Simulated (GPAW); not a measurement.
**Fe4 on W4 001: which magnetic order is lowest**

Does Fe4 on W4 001 prefer parallel or opposed moments, or none?

Program: GPAW 26.7.0. Level of theory: PBE; plane waves with GPAW's PAW setups, scalar-relativistic. Results are calculated unless marked as measured.

## 1. Set-up

The cell holds 8 atoms: 4 W and 4 Fe. Cell: a = 3.165 Å, b = 3.165 Å, c = 21.661 Å, α = 90.0°, β = 90.0°, γ = 90.0°. ideal sites on the substrate's mesh, layer spacings from atomic volumes, unrelaxed, 12 A of vacuum. Vacuum lies along c.

Coordinates:

```
W Fe
1.0
     3.16500    0.00000    0.00000
     0.00000    3.16500    0.00000
     0.00000    0.00000   21.66086
W Fe
4 4
Direct
  0.00000 0.00000 0.27700
  0.50000 0.50000 0.35004
  0.00000 0.00000 0.42309
  0.50000 0.50000 0.49614
  0.00000 0.00000 0.55985
  0.50000 0.50000 0.61424
  0.00000 0.00000 0.66862
  0.50000 0.50000 0.72300
```

## 2. Start 1: ferro ++++

The parallel start comes first: it fits the smallest cell, keeps the most symmetry and shows whether parallel moments form.

File order1.py:

```python
import json
import numpy as np
from ase import Atoms
from ase.parallel import paropen, parprint
from gpaw import GPAW

atoms = Atoms(['W', 'W', 'W', 'W', 'Fe', 'Fe', 'Fe', 'Fe'],
    cell=[[3.165, 0.0, 0.0],
         [0.0, 3.165, 0.0],
         [0.0, 0.0, 21.660859]],
    scaled_positions=[[0.0, 0.0, 0.276997],
         [0.5, 0.5, 0.350045],
         [0.0, 0.0, 0.423093],
         [0.5, 0.5, 0.49614],
         [0.0, 0.0, 0.559855],
         [0.5, 0.5, 0.614238],
         [0.0, 0.0, 0.66862],
         [0.5, 0.5, 0.723003]],
    pbc=True,
    magmoms=[0.0, 0.0, 0.0, 0.0, 2.6, 2.6, 2.6, 2.6])
atoms.calc = GPAW(mode={'name': 'pw', 'ecut': 450},
    xc='PBE',
    kpts={'size': (18, 18, 1), 'gamma': True},
    occupations={'name': 'fermi-dirac', 'width': 0.05},
    convergence={'density': 1e-05, 'energy': 1e-05},
    maxiter=200,
    mixer={'name': 'pulay', 'beta': 0.03, 'nmaxold': 8, 'weight': 100},
    symmetry={'tolerance': 1e-4},
    txt='order1.txt')
e = atoms.get_potential_energy(force_consistent=True)
res = {'free_energy': e, 'energy_sigma0': atoms.get_potential_energy(), 'fermi_energy': atoms.calc.get_fermi_level()}
res['moments'] = atoms.get_magnetic_moments().tolist()
res['total'] = atoms.get_magnetic_moment()
parprint('site moments (muB):', np.round(res['moments'], 3))
parprint(f"total moment: {res['total']:.3f} muB")
parprint(f'free energy: {e:.6f} eV')
atoms.calc.write('order1.gpw')
with paropen('results.json', 'w') as f:
    json.dump(res, f)
```

Command:

```console
OMP_NUM_THREADS=1 mpirun -n 4 gpaw python order1.py > order1.log
```

Numbers of over 12 decimals in the logs are rounded to 6 here.

What it wrote:

```text
site moments (muB): [ 0.158 -0.021  0.017 -0.22   1.773  2.283  2.374  2.865]
total moment: 9.454 muB
free energy: -77.215134 eV

--- order1.txt ---
Input parameters:
  mode=PW(ecut=450),
  convergence={'density': 1e-05, 'energy': 1e-05},
  kpts=MonkhorstPack(size=(18, 18, 1), gamma=True),
  maxiter=200,
  mixer=Pulay(name='pulay', nmaxold=8, beta=0.03, weight=100, sigma=0.015, g_ss=None),
  occupations=Occupations(name='fermi-dirac', width=0.05),
  symmetry=Symmetry(tolerance=0.0001),
  xc=XC(name='PBE')

Diagonalizing LCAO Hamiltonian
Converting LCAO to pw mode
   .-------.
  /|       |
 * |       |
 | |       |
 | |       |
 | |       |
 | |       |
 | |       |
 | |  Fe   |
 | |       |
 | |       |
 Fe|  Fe   |
 | |       |
 | |       |
 Fe|       |
 | |  W    |
 | |       |
 | |       |
 W |       |
 | |  W    |
 | |       |
 | |       |
 W |       |
 | |       |
 | |       |
 | |       |
 | |       |
 | .-------.
 |/       /
 *-------*

Atoms  # Å, Bohr magnetons
|   | symbol |        x |        y |         z |    initial magnetic moments |
|---|--------|----------|----------|-----------|-----------------------------|
| 0 |      W | 0.000000 | 0.000000 |  5.999993 | ( 0.0000,  0.0000,  0.0000) |
| 1 |      W | 1.582500 | 1.582500 |  7.582275 | ( 0.0000,  0.0000,  0.0000) |
| 2 |      W | 0.000000 | 0.000000 |  9.164558 | ( 0.0000,  0.0000,  0.0000) |
| 3 |      W | 1.582500 | 1.582500 | 10.746819 | ( 0.0000,  0.0000,  0.0000) |
| 4 |     Fe | 0.000000 | 0.000000 | 12.126940 | ( 0.0000,  0.0000,  2.6000) |
| 5 |     Fe | 1.582500 | 1.582500 | 13.304923 | ( 0.0000,  0.0000,  2.6000) |
| 6 |     Fe | 0.000000 | 0.000000 | 14.482884 | ( 0.0000,  0.0000,  2.6000) |
| 7 |     Fe | 1.582500 | 1.582500 | 15.660866 | ( 0.0000,  0.0000,  2.6000) |

Unit cell  # Å
| periodic |        x |        y |         z |   lengths |    angles |
|----------|----------|----------|-----------|-----------|-----------|
|      yes | 3.165000 | 0.000000 |  0.000000 |  3.165000 | 90.000000 |
|      yes | 0.000000 | 3.165000 |  0.000000 |  3.165000 | 90.000000 |
|      yes | 0.000000 | 0.000000 | 21.660859 | 21.660859 | 90.000000 |

Number of symmetries: 8

BZ-sampling:
  Number of BZ points: 324
  Number of IBZ points: 55

  Monkhorst-Pack size: [18, 18, 1]
  Monkhorst-Pack shift: [0.027778, 0.027778, 0.0]

K-points  # in reciprocal-cell coordinates
|     |                                coordinates |     weight |
|-----|--------------------------------------------|------------|
|   0 | ( -0.00000000,  -0.00000000,   0.00000000) | 0.00308642 |
|   1 | (  0.05555556,  -0.00000000,   0.00000000) | 0.01234568 |
|   2 | (  0.05555556,   0.05555556,   0.00000000) | 0.01234568 |
|   3 | (  0.11111111,  -0.00000000,   0.00000000) | 0.01234568 |
|   4 | (  0.11111111,   0.05555556,   0.00000000) | 0.02469136 |
|   5 | (  0.11111111,   0.11111111,   0.00000000) | 0.01234568 |
|   6 | (  0.16666667,  -0.00000000,   0.00000000) | 0.01234568 |
|   7 | (  0.16666667,   0.05555556,   0.00000000) | 0.02469136 |
|   8 | (  0.16666667,   0.11111111,   0.00000000) | 0.02469136 |
|   9 | (  0.16666667,   0.16666667,   0.00000000) | 0.01234568 |
| ... |                                            |            |
|  54 | (  0.50000000,   0.50000000,   0.00000000) | 0.00308642 |

Plane wave coefficients: 4763
Cutoff: 450.000000 eV

Spin-components: 2 (collinear spins)
Bands:           64
Projectors:      48
Spin-degeneracy: 1
Datatype:        complex128

Parallelization:
  kpt:    4
  domain: 1
  band:   1

Density:
  Valence electrons: 88.0
  Components: 2
  Grid points: [ 16  16 108]
  Charge: 0.0  # |e|

Potential:
  Grid points: [ 16  16 108]

species:
  W:
    name:    Tungsten
    Z:       74.0
    valence: 14
    core:    60
    charge:  0.0  # [|e|]
    compensation charges:
      type: gauss
      rc: 0.40  # [Å]
      lmax: 2
    cutoffs:
      filter: 2.36  # [Å]
      core: 3.02  # [Å]
    projectors
    | kind |    occ | energy [eV] | rcut [Å] |
    |------|--------|-------------|----------|
    |   5s |  2.000 |     -78.830 |    1.344 |
    |   6s |  2.000 |      -5.697 |    1.344 |
    |   5p |  6.000 |     -43.233 |    1.355 |
    |   6p |  0.000 |      -1.367 |    1.355 |
    |   5d |  4.000 |      -4.494 |    1.228 |
    |    d |        |      22.717 |    1.228 |

    Using partial waves for W as LCAO basis

  Fe:
    name:    Iron
    Z:       26.0
    valence: 8
    core:    18
    charge:  0.0  # [|e|]
    compensation charges:
      type: gauss
      rc: 0.33  # [Å]
      lmax: 2
    cutoffs:
      filter: 2.06  # [Å]
      core: 2.67  # [Å]
    projectors
    | kind |    occ | energy [eV] | rcut [Å] |
    |------|--------|-------------|----------|
    |   4s |  2.000 |      -5.291 |    1.164 |
    |   4p |  0.000 |      -1.326 |    1.058 |
    |   3d |  6.000 |      -7.505 |    1.058 |
    |    s |        |      21.920 |    1.164 |
    |    p |        |      25.885 |    1.058 |
    |    d |        |      19.706 |    1.058 |

    Using partial waves for Fe as LCAO basis

Reference energy: -1893564.505020  # eV

eigensolver:
  PPCG
  Converge bands: occupied
  niter=2

density mixing:
  Pulay-Mixer
  Linear mixing parameters: 0.03
  Old densities: 8
  Fourier metric: weight=100, sigma=0.015

occupation numbers:
  Fermi-Dirac:
    width: 0.0500  # eV

poisson solver:
  ecut: 3600.000000  # eV

xc functional:
  name: PBE with 2 nearest neighbor stencil

convergence criteria:
- Maximum integral of absolute [dens]ity change: 1e-05 electrons / valence electron
- Maximum [total energy] change in last 3 cyles: 1e-05 eV / valence electron
- Maximum integral of absolute [eigenst]ate change: 4e-08 eV^2 / valence electron
maximum number of iterations: 200

SCF iterations
|iter     |      energy | eigst |  dens |  magmom |
|---------|-------------|-------|-------|---------|
|iter:   1|       0s |  -85.729109 | +0.23 |       | +10.4148|
|iter:   2|      11s | -100.933814 | -0.51 | -0.77 | +10.3140|
|iter:   3|      21s |  -79.304028 | -1.13 | -0.56 | +10.2890|
|iter:   4|      32s |  -78.569106 | -2.41 | -1.00 | +10.2544|
|iter:   5|      43s |  -77.913289 | -2.23 | -1.05 | +10.1915|
|iter:   6|      54s |  -77.414825 | -1.99 | -1.11 | +10.1204|
|iter:   7|      65s |  -77.097239 | -1.83 | -1.18 | +10.0081|
|iter:   8|      76s |  -77.101960 | -2.71 | -1.28 |  +9.9990|
|iter:   9|      87s |  -76.963211 | -2.39 | -1.28 |  +9.9047|
|iter:  10|      98s |  -77.003074 | -2.55 | -1.40 |  +9.8236|
[... 50 iterations left out ...]
|iter:  61|     577s |  -77.173067c| -7.94c| -4.54 |  +9.4495|
|iter:  62|     583s |  -77.173070c| -8.07c| -4.58 |  +9.4499|
|iter:  63|     588s |  -77.173071c| -8.33c| -4.61 |  +9.4501|
|iter:  64|     593s |  -77.173075c| -7.93c| -4.63 |  +9.4509|
|iter:  65|     598s |  -77.173078c| -8.23c| -4.68 |  +9.4512|
|iter:  66|     603s |  -77.173081c| -8.05c| -4.70 |  +9.4519|
|iter:  67|     608s |  -77.173086c| -7.89c| -4.74 |  +9.4528|
|iter:  68|     613s |  -77.173090c| -7.94c| -4.85 |  +9.4535|
|iter:  69|     618s |  -77.173093c| -8.13c| -4.94 |  +9.4539|
|iter:  70|     623s |  -77.173094c| -8.26c| -5.01c|  +9.4542|

Converged in 70 steps
Energy contributions relative to reference atoms: (reference = -1893564.505020)

Energy contributions:
  Kinetic:          36.891579
  Coulomb:         -40.103538
  Zero:              0.492453
  External:          0.000000
  Xc:              -74.411547
  Entropy:          -0.084081
  Spinorbit:         0.000000
  ----------------------------
  Free energy:     -77.215134
  Extrapolated:    -77.173094

dipole moment: (-39.096824, -39.096824, 0.033986)  # |e|*Ang

Total magnetic moment: (0.000000, 0.000000, 9.454180)

Local magnetic moments
|        x |        y |         z |
|----------|----------|-----------|
| 0.000000 | 0.000000 |  0.158041 |  # W    0
| 0.000000 | 0.000000 | -0.021257 |  # W    1
| 0.000000 | 0.000000 |  0.016990 |  # W    2
| 0.000000 | 0.000000 | -0.219993 |  # W    3
| 0.000000 | 0.000000 |  1.773428 |  # Fe   4
| 0.000000 | 0.000000 |  2.282630 |  # Fe   5
| 0.000000 | 0.000000 |  2.373681 |  # Fe   6
| 0.000000 | 0.000000 |  2.865056 |  # Fe   7

Fermi level: 4.438
Eigenvalues  # (at kpt = [-0.000, -0.000, 0.000])
| band index |      eig [eV] | occ [0-1] |      eig [eV] | occ [0-1] |
|------------|---------------|-----------|---------------|-----------|
|          0 |       -69.344 |     1.000 |       -69.397 |     1.000 |
|        ... |               |           |               |           |
|         38 |         3.229 |     1.000 |         4.265 |     0.969 |
|         39 |         3.229 |     1.000 |         4.389 |     0.726 |
|         40 |         3.233 |     1.000 |         4.389 |     0.726 |
|         41 |         3.351 |     1.000 |         4.548 |     0.099 |
|         42 |         3.501 |     1.000 |         4.908 |     0.000 |
|         43 |         3.524 |     1.000 |         4.908 |     0.000 |
|         44 |         3.524 |     1.000 |         5.138 |     0.000 |
|         45 |         3.864 |     1.000 |         5.258 |     0.000 |
|         46 |         4.010 |     1.000 |         5.292 |     0.000 |
|         47 |         4.111 |     0.999 |         5.376 |     0.000 |
|         48 |         4.159 |     0.996 |         5.376 |     0.000 |
|         49 |         4.159 |     0.996 |         5.827 |     0.000 |
|         50 |         4.341 |     0.874 |         6.046 |     0.000 |
|         51 |         5.550 |     0.000 |         6.258 |     0.000 |
|         52 |         5.621 |     0.000 |         6.258 |     0.000 |
|         53 |         5.621 |     0.000 |         6.522 |     0.000 |
|        ... |               |           |               |           |
|         63 |         9.107 |     0.000 |         9.322 |     0.000 |

No gap
No difference between direct/indirect transitions
```

Elapsed: 11 min, on 4 MPI ranks of Arm Neoverse V2, shared host; peak memory 1.5 GiB.

Spin moment in the augmentation sphere by atom:

| atom | spin moment in the augmentation sphere (μB) |
| --- | --- |
| W1 | 0.16 |
| W2 | -0.02 |
| W3 | 0.02 |
| W4 | -0.22 |
| Fe5 | 1.77 |
| Fe6 | 2.28 |
| Fe7 | 2.37 |
| Fe8 | 2.87 |

Numbers from this step:

- magnetization: 9.454 μB
- final state: ferromagnetic

After 70 cycles the largest moment stands at 2.87 μB.

(Part 1 of 2 ends here.)

[Logs and program files are shortened in this print: banners, set-up blocks, solver, clock and traceback lines can be left out without a mark of their own.]

[Logs are printed without paths, hosts, clocks, repeated set-up lines and the standing remarks that a program may print on its own settings, such as how far it seeks lower states.]

[Hosts, paths, dates, database ids (printed as entryN), source tags and the programs' standing remarks are cut or masked in the printed files.]

[Where a cell is said to come from a database of computed structures, the database is the Materials Project.]
